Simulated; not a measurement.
Entries from a set of simulations; values are calculated unless marked as measured.

```json
{"subject": "1T-FeI2 monolayer in a perpendicular field", "lattice_ang": [[3.9599, -0.0, -0.0], [-1.9799, 3.4294, 0.0], [0.0, 0.0, 21.2636]], "atoms": [["I", 0.6667, 0.3333, 0.4233], ["Fe", 1.0, 1.0, 0.5], ["I", 0.3333, 0.6667, 0.5767]], "method": "plane-wave DFT, PBE-D3(BJ), built-in PAW (set soft_1); PAW set soft_1 (and 1 further level or step)", "program": "unnamed code", "settings_of_one_run": "cutoff 420 eV, 18×18×1 k-mesh, smearing width 0.02585 eV, collinear spin, 1 layers, stack 1T-FeI2 monolayer, PAW set soft 1, starting moments 0.16 3.43 0.16 μB", "cost": "4 runs, 6.6 min in all on 4 threads of Intel Xeon Platinum 8175M at 2.50GHz (Skylake/Cascade Lake), shared host (the runs of this entry)", "notes": "The run is spin-polarised, with a total moment of 4.00 μB a cell (absolute 4.02). The program’s warnings: dispersion switch in reach and xc potential rough in thin density. Spin-orbit coupling is left out, which matters for the bands of elements this heavy.", "results": {"gap_without_field": "none", "work_function_upper_face": "4.87 eV", "equivalent_conductor_thickness_atoms_held": "5.46 Å"}}
```

[Logs are printed without paths, hosts, clocks, repeated set-up lines and the standing remarks that a program may print on its own settings, such as how far it seeks lower states.]

[Hosts, paths, dates, database ids (printed as entryN), source tags and the programs' standing remarks are cut or masked in the printed files.]

[Maps of the electrostatic potential energy from the program leave out the sawtooth potential of an applied field or a dipole correction, so their vacuum need not be flat; planar profiles and work functions include it.]
